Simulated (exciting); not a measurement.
# Ag L₃-edge absorption of LuAgO2, all-electron BSE, part 2 of 3

How far do the exchange and direct terms reshape the Ag L₃ edge of LuAgO2?

exciting sodium; X-ray absorption, core-level Bethe-Salpeter equation, exchange and statically screened direct term, Tamm-Dancoff, all-electron LAPW+lo LDA.

So far. Step 3 (A richer basis for the empty states): Against the first ground state the total energy moves by -11 meV an atom and the gap by 0.00 eV.

### Step 4. Screening, kernels and BSE for Ag atom 2

The absorber has 2 O at 2.07 Å (linear, site symmetry -3m).

File input.xml:

```
<input>
  <title>LuAgO2</title>
  <structure speciespath="." autormt="false" epslat="1.0e-5">
    <crystal>
      <basevect>3.1875940742 1.8403582969 11.7099353887</basevect>
      <basevect>-3.1875940742 1.8403582969 11.7099353887</basevect>
      <basevect>0.0000000000 -3.6807165936 11.7099353887</basevect>
    </crystal>
    <species speciesfile="Lu.xml" rmt="2.300">
      <atom coord="0.5000000000 0.5000000000 0.5000000000"/>
    </species>
    <species speciesfile="Ag.xml" rmt="2.195">
      <atom coord="0.0000000000 0.0000000000 0.0000000000"/>
    </species>
    <species speciesfile="O.xml" rmt="1.591">
      <atom coord="0.1111002600 0.1111002600 0.1111002600"/>
      <atom coord="0.8888997400 0.8888997400 0.8888997400"/>
    </species>
  </structure>
  <groundstate do="skip" xctype="LDA_PW" ngridk="4 4 4" rgkmax="7" gmaxvr="14" nempty="8" swidth="0.001" maxscl="100" epsengy="1e-5"/>
  <xs xstype="BSE" ngridk="3 3 3" ngridq="3 3 3" vkloff="0.097 0.273 0.493" rgkmax="7" nempty="32" gqmax="3" lmaxapwwf="5" lmaxemat="3" broad="0.04410" tevout="true">
    <energywindow intv="120.247 121.864" points="439"/>
    <screening screentype="full" nempty="52"/>
    <BSE xas="true" xasspecies="2" xasatom="1" xasedge="L3" bsetype="singlet" nstlxas="1 28"/>
    <qpointset>
      <qpoint>0 0 0</qpoint>
    </qpointset>
    <plan>
      <doonly task="xsgeneigvec"/>
      <doonly task="writepmatxs"/>
      <doonly task="scrgeneigvec"/>
      <doonly task="scrwritepmat"/>
      <doonly task="screen"/>
      <doonly task="scrcoulint"/>
    </plan>
  </xs>
</input>
```

File input.xml for the exchange start (cutoff and plan only):

```
  gqmax="2"
  <plan>
    <doonly task="exccoulint"/>
  </plan>
```

File input.xml for the last start (plan only):

```
  <plan>
    <doonly task="bse"/>
  </plan>
```

On the command line:

```
> OMP_NUM_THREADS=1 mpirun -n 2 exciting
> OMP_NUM_THREADS=1 mpirun -n 2 exciting
> OMP_NUM_THREADS=2 exciting
```

Numbers of over 12 decimals in the logs are rounded to 6 here.

Log:

```text
| EXCITING SODIUM started for task xsgeneigvec ( 301)                          =
One-shot GS runs for BSE calculations
One-shot GS runs for k+qmt/2 grids
Info(xsgeneigvec): Generating eigenvectors for Q-point      1
Info(xsgeneigvec): Generation of eigenvectors finished
| EXCITING SODIUM started for task writepmatxs ( 320)                          =
Info(writepmatxs): Momentum matrix elements finished
| EXCITING SODIUM started for task scrgeneigvec ( 401)                         =
One-shot GS runs for BSE calculations
One-shot GS runs for k+qmt/2 grids
Info(xsgeneigvec): Generating eigenvectors for Q-point      1
Using screening GS parameters.
Info(xsgeneigvec): Generation of eigenvectors finished
| EXCITING SODIUM started for task scrwritepmat ( 420)                         =
Info(writepmatxs): Momentum matrix elements finished
Info(scrwritepmat): Momentum matrix elements for screening finished
| EXCITING SODIUM started for task screen ( 430)                               =
Info(screenlauncher): Calculating screening for unshifted q-grid.
Info(screenlauncher): Number of q points:       6
Info(screenlauncher): lowest (partially)  unoccupied state:     29
Info(screenlauncher): highest (partially) occupied state  :     28
Info(screenlauncher): number of occupied states considered:   28
Info(screenlauncher): number of unoccupied states considered:   53
Info(screenlauncher): Starting loop over q-points
Info(screenlauncher): Screening for unshifted q-grid finished
Info(screenlauncher): Screening finished
| EXCITING SODIUM started for task scrcoulint ( 440)                           =
Info(scrcoulintlauncher): Setting up screened Coulomb interaction matrix W.
Info(scrcoulintlauncher): Using momentum transfer vectors from list :   1 to  1
Info(scrcoulintlauncher): Calculating screened Coulomb interaction matrix W
Info(scrcoulintlauncher): Momentum transfer list index: iqmt=  1
Info(scrcoulintlauncher): Momentum transfer: vqmtl=   0.000   0.000   0.000
Info(scrcoulintlauncher): Calculating RR block of W
Info(scrcoulint): Inspecting occupations...
Info(setranges_modxs): Number of non-reduced k-points:       27
Info(setranges_modxs): Number of states considered:       61
Info(setranges_modxs): Number of (partially) occupied states:       28
Info(setranges_modxs): Highest (partially) occupied states:       28
Info(setranges_modxs): Number of (partially) unoccupied states:       33
Info(setranges_modxs): Lowest (partially) unoccupied states:       29
Info(scrcoulint): Selecting transitions...
Info(select_transitions): Inspecting transitions in the  band interval:
  lowest occupied state:   7
  highest occupied state:  10
  lowest unoccupied state:  29
  highest unoccupied state:  56
  Opening gap with a scissor of:      0.000/H      0.000/eV
Info(select_transitions): Number of participating transitions:    3024
Info(scrcoulint): Size of file SCCLI will be about     0.070656 GB
Info(scrcoulint): Using q-grid
Info(scrcoulint): Number of reduced q-points:      6
Info(scrcoulint): Number of non-reduced q-points:     27
Info(scrcoulint): Calculating W(G1,G2,qr) fourier coefficients
Info(scrcoulint): Calculating W matrix elements
Info(scrcoulintlauncher): Screened coulomb interaction finished for iqmt=   1
| EXCITING SODIUM started for task exccoulint ( 441)                           =
Info(exccoulintlauncher): Setting up exchange interaction matrix V.
Info(exccoulintlauncher): Using momentum transfer vectors from list :   1 to  1
Info(exccoulintlauncher):Calculating exchange interaction matrix V
Info(exccoulintlauncher): Momentum transfer list index: iqmt=  1
Info(exccoulintlauncher): Momentum transfer: vqmtl=   0.000   0.000   0.000
Info(exccoulintlauncher): Calculating RR block of V
Info(exccoulint): Inspecting occupations...
Info(setranges_modxs): Number of non-reduced k-points:       27
Info(setranges_modxs): Number of states considered:       61
Info(setranges_modxs): Number of (partially) occupied states:       28
Info(setranges_modxs): Highest (partially) occupied states:       28
Info(setranges_modxs): Number of (partially) unoccupied states:       33
Info(setranges_modxs): Lowest (partially) unoccupied states:       29
Info(exccoulint): Selecting transitions...
Info(select_transitions): Inspecting transitions in the  band interval:
  lowest occupied state:   7
  highest occupied state:  10
  lowest unoccupied state:  29
  highest unoccupied state:  56
  Opening gap with a scissor of:      0.000/H      0.000/eV
Info(select_transitions): Number of participating transitions:    3024
Info(exccoulint): Size of file EXCLI will be about     0.070656 GB
Info(exccoulint): Generating plane wave matrix elements for momentum transfer iqmt=   1
  Timing (in seconds)	   :     300.280
Info(exccoulint): Generating V matrix elements
Info(exccoulint): Zeroing Coulomb potential at G+qmt index:  1
Info(exccoulintlauncher): Exchange interaction finished for iqmt=   1
| EXCITING SODIUM started for task bse ( 445)                                  =
Info(bselauncher): Init time:    2.514059
Info(bselauncher): Setting up and diagonalizing BSE Hamiltonian.
Info(bselauncher): Using momentum transfer vectors from list :   1 to  1
Info(bselauncher): Distributing qmt-points over   1 processes.
Info(bselauncher): BSE type: singlet
Info(bselauncher): Momentum transfer list index: iqmt=  1
Info(bselauncher): Momentum transfer: vqmtl=   0.000   0.000   0.000
Info(bse): Inspecting occupations...
Info(setranges_modxs): Number of non-reduced k-points:       27
Info(setranges_modxs): Number of states considered:       61
Info(setranges_modxs): Number of (partially) occupied states:       28
Info(setranges_modxs): Highest (partially) occupied states:       28
Info(setranges_modxs): Number of (partially) unoccupied states:       33
Info(setranges_modxs): Lowest (partially) unoccupied states:       29
Info(select_transitions): Inspecting transitions in the  band interval:
  lowest occupied state:   7
  highest occupied state:  10
  lowest unoccupied state:  29
  highest unoccupied state:  56
  Opening gap with a scissor of:      0.000/H      0.000/eV
Info(select_transitions): Number of participating transitions:    3024
Info(bse): Selecting transitions...
Info(bse):bsegap (eV):  3284.429520
Info(bse): Assembling BSE matrix
  RR/RA blocks of global BSE-Hamiltonian:
  Size of the Hamiltonian:    3024
  Number of k-points:      27
  Distributing matrix to   1 processes
  Local matrix shape   3024 x  3024
Info(bse): max local RAM needed for BSE matrices ~     0.136265 GB
Info(setup_bse_block): Setting up RR part of hamiltonian
Info(setup_bse_block): Singlet spin state
Info(bse): Diagonalizing RR Hamiltonian (TDA)
Info(bse): Invoking Lapack routine ZHEEVR
      3024 eigen solutions found in the interval:
         i1=       1 i2=    3024
Info(bse): Writing excition energies and oscillator strengths to text file.
Info(makespectrum_dist): Making spectrum using formula for coupling with time reversed AR basis.
Info(makespectrum_dist): Using formalism for vanishing momentum transfer.
Info(writederived): Writing quantities derived from the macroscopic dielectric function.
Info(bselauncher): Spectrum finished for iqmt=  1
Info(bselauncher): All done for BSE type singlet
```

Run time: 26 min. Hardware: 2 MPI ranks of Arm Neoverse V1, shared host.

Wall time by task: xsgeneigvec 18 s, writepmatxs 10 s, scrgeneigvec 13 s, scrwritepmat 5.1 s, screen 8.3 min, scrcoulint 11 min, exccoulint 5.1 min, bse 29 s.

The Ag L₃ spectrum of Ag atom 2 (energy from the Kohn–Sham onset, core level to the lowest empty state found on the meshes used, 3284.08 eV; the ground-state mesh sets it, and the shifted mesh has its lowest transition 0.35 eV above it; Im ε scaled to the maximum of the singlet run; cut below the end of the band set):

```
E (eV)  isotropic  ε ⊥ c  ε ∥ c
 -11.0       0.03   0.03   0.03
 -10.5       0.03   0.03   0.03
 -10.0       0.03   0.03   0.04
  -9.5       0.04   0.03   0.04
  -9.0       0.04   0.04   0.04
  -8.5       0.04   0.04   0.05
  -8.0       0.05   0.04   0.05
  -7.5       0.05   0.05   0.06
  -7.0       0.06   0.06   0.07
  -6.5       0.07   0.06   0.08
  -6.0       0.08   0.07   0.10
  -5.5       0.10   0.09   0.12
  -5.0       0.11   0.10   0.14
  -4.5       0.14   0.12   0.18
  -4.0       0.18   0.15   0.23
  -3.5       0.23   0.20   0.31
  -3.0       0.32   0.27   0.43
  -2.5       0.46   0.37   0.62
  -2.0       0.67   0.54   0.93
  -1.5       0.91   0.73   1.27
  -1.0       0.99   0.81   1.37
  -0.5       0.86   0.73   1.11
   0.0       0.70   0.65   0.81
   0.5       0.61   0.61   0.60
   1.0       0.56   0.60   0.49
   1.5       0.56   0.62   0.44
   2.0       0.60   0.68   0.43
   2.5       0.66   0.77   0.45
   3.0       0.67   0.78   0.45
   3.5       0.64   0.74   0.43
   4.0       0.61   0.71   0.42
   4.5       0.60   0.69   0.41
   5.0       0.58   0.67   0.40
   5.5       0.55   0.64   0.38
   6.0       0.54   0.61   0.38
   6.5       0.54   0.62   0.39
   7.0       0.57   0.65   0.42
   7.5       0.60   0.68   0.45
   8.0       0.62   0.67   0.50
   8.5       0.61   0.64   0.54
   9.0       0.59   0.61   0.54
   9.5       0.56   0.58   0.51
  10.0       0.53   0.56   0.48
  10.5       0.52   0.55   0.46
  11.0       0.53   0.56   0.47
  11.5       0.55   0.58   0.49
  12.0       0.58   0.60   0.52
  12.5       0.61   0.64   0.55
  13.0       0.65   0.68   0.57
  13.5       0.68   0.72   0.60
  14.0       0.72   0.76   0.63
  14.5       0.78   0.83   0.69
  15.0       0.84   0.89   0.74
  15.5       0.86   0.91   0.76
  16.0       0.87   0.92   0.76
  16.5       0.89   0.95   0.77
  17.0       0.91   0.97   0.79
  17.5       0.90   0.96   0.79
  18.0       0.87   0.91   0.78
  18.5       0.83   0.86   0.78
  19.0       0.81   0.82   0.77
  19.5       0.80   0.80   0.79
  20.0       0.80   0.79   0.82
  20.5       0.80   0.77   0.87
  21.0       0.80   0.75   0.91
  21.5       0.79   0.73   0.92
  22.0       0.74   0.67   0.87
  22.5       0.65   0.59   0.77
  23.0       0.56   0.51   0.67
  23.5       0.50   0.46   0.59
```

Maxima (height): -1.1 eV (1.00), 2.8 eV (0.67), 8.1 eV (0.62) and 17.2 eV (0.91).

The Hamiltonian has 3024 rows. The lowest groups of eigenvalues and the brightest ones, on the scale above (the program counts from the shifted mesh's onset, 0.35 eV higher). Core spinors bring spin-forbidden partners, so dark means forbidden by spin or by symmetry, and the shifted mesh splits states that symmetry would keep together:

```
energy (eV)  states within 10 meV  relative strength
     -1.153                     4               1.00
     -0.173                     4             0.0081
     -0.119                     4             1.5e-4
     -0.054                     4              0.015
      0.185                     4             0.0054
      0.241                     4             0.0079
      2.499                     4               0.10
      3.057                     4              0.055
     14.737                     8              0.084
     15.505                     4              0.048
     16.748                     4              0.074
     17.027                     4              0.048
```

### Step 5. Independent particles

Edit input.xml of step 4 so:

```diff
@@ -23,3 +23,3 @@
     <screening screentype="full" nempty="52"/>
-    <BSE xas="true" xasspecies="2" xasatom="1" xasedge="L3" bsetype="singlet" nstlxas="1 28"/>
+    <BSE xas="true" xasspecies="2" xasatom="1" xasedge="L3" bsetype="IP" nstlxas="1 28"/>
     <qpointset>
@@ -28,8 +28,3 @@
     <plan>
-      <doonly task="xsgeneigvec"/>
-      <doonly task="writepmatxs"/>
-      <doonly task="scrgeneigvec"/>
-      <doonly task="scrwritepmat"/>
-      <doonly task="screen"/>
-      <doonly task="scrcoulint"/>
+      <doonly task="bse"/>
     </plan>
```

On the command line:

```
> OMP_NUM_THREADS=2 exciting
```

Log:

```text
| EXCITING SODIUM started for task bse ( 445)                                  =
Info(bselauncher): Init time:    2.500127
Info(bselauncher): Setting up and diagonalizing BSE Hamiltonian.
Info(bselauncher): Using momentum transfer vectors from list :   1 to  1
Info(bselauncher): Distributing qmt-points over   1 processes.
Info(bselauncher): BSE type: IP
Info(bselauncher): Momentum transfer list index: iqmt=  1
Info(bselauncher): Momentum transfer: vqmtl=   0.000   0.000   0.000
Info(bse): Inspecting occupations...
Info(setranges_modxs): Number of non-reduced k-points:       27
[...]
highest unoccupied state:  56
  Opening gap with a scissor of:      0.000/H      0.000/eV
Info(select_transitions): Number of participating transitions:    3024
Info(bse): Selecting transitions...
Info(bse):bsegap (eV):  3284.429520
Info(bse): IP requested, nothing much to do
Info(bse): Writing excition energies and oscillator strengths to text file.
Info(makespectrum_dist): Making spectrum using formula for coupling with time reversed AR basis.
Info(makespectrum_dist): Using formalism for vanishing momentum transfer.
Info(writederived): Writing quantities derived from the macroscopic dielectric function.
Info(bselauncher): Spectrum finished for iqmt=  1
Info(bselauncher): All done for BSE type IP
```

The job ended after 4.5 s (2 threads).

Maxima (height): 1.0 eV (0.89), 3.6 eV (0.63), 8.9 eV (0.56), 18.4 eV (0.93) and 22.4 eV (1.05). The spectrum differs from the singlet run by 34 % r.m.s. Moving the earlier curve by +2.2 eV leaves 13 %. The highest maximum lies at 22.4 eV (1.05), against -1.1 eV (1.00).

(Part 2 of 3 ends here.)

[Banner, clock and machine lines of the logs are left out without a mark of their own.]

[Logs are printed without paths, hosts, clocks, repeated set-up lines and the standing remarks that a program may print on its own settings, such as how far it seeks lower states.]

[Hosts, paths, dates, database ids (printed as entryN), source tags and the programs' standing remarks are cut or masked in the printed files.]
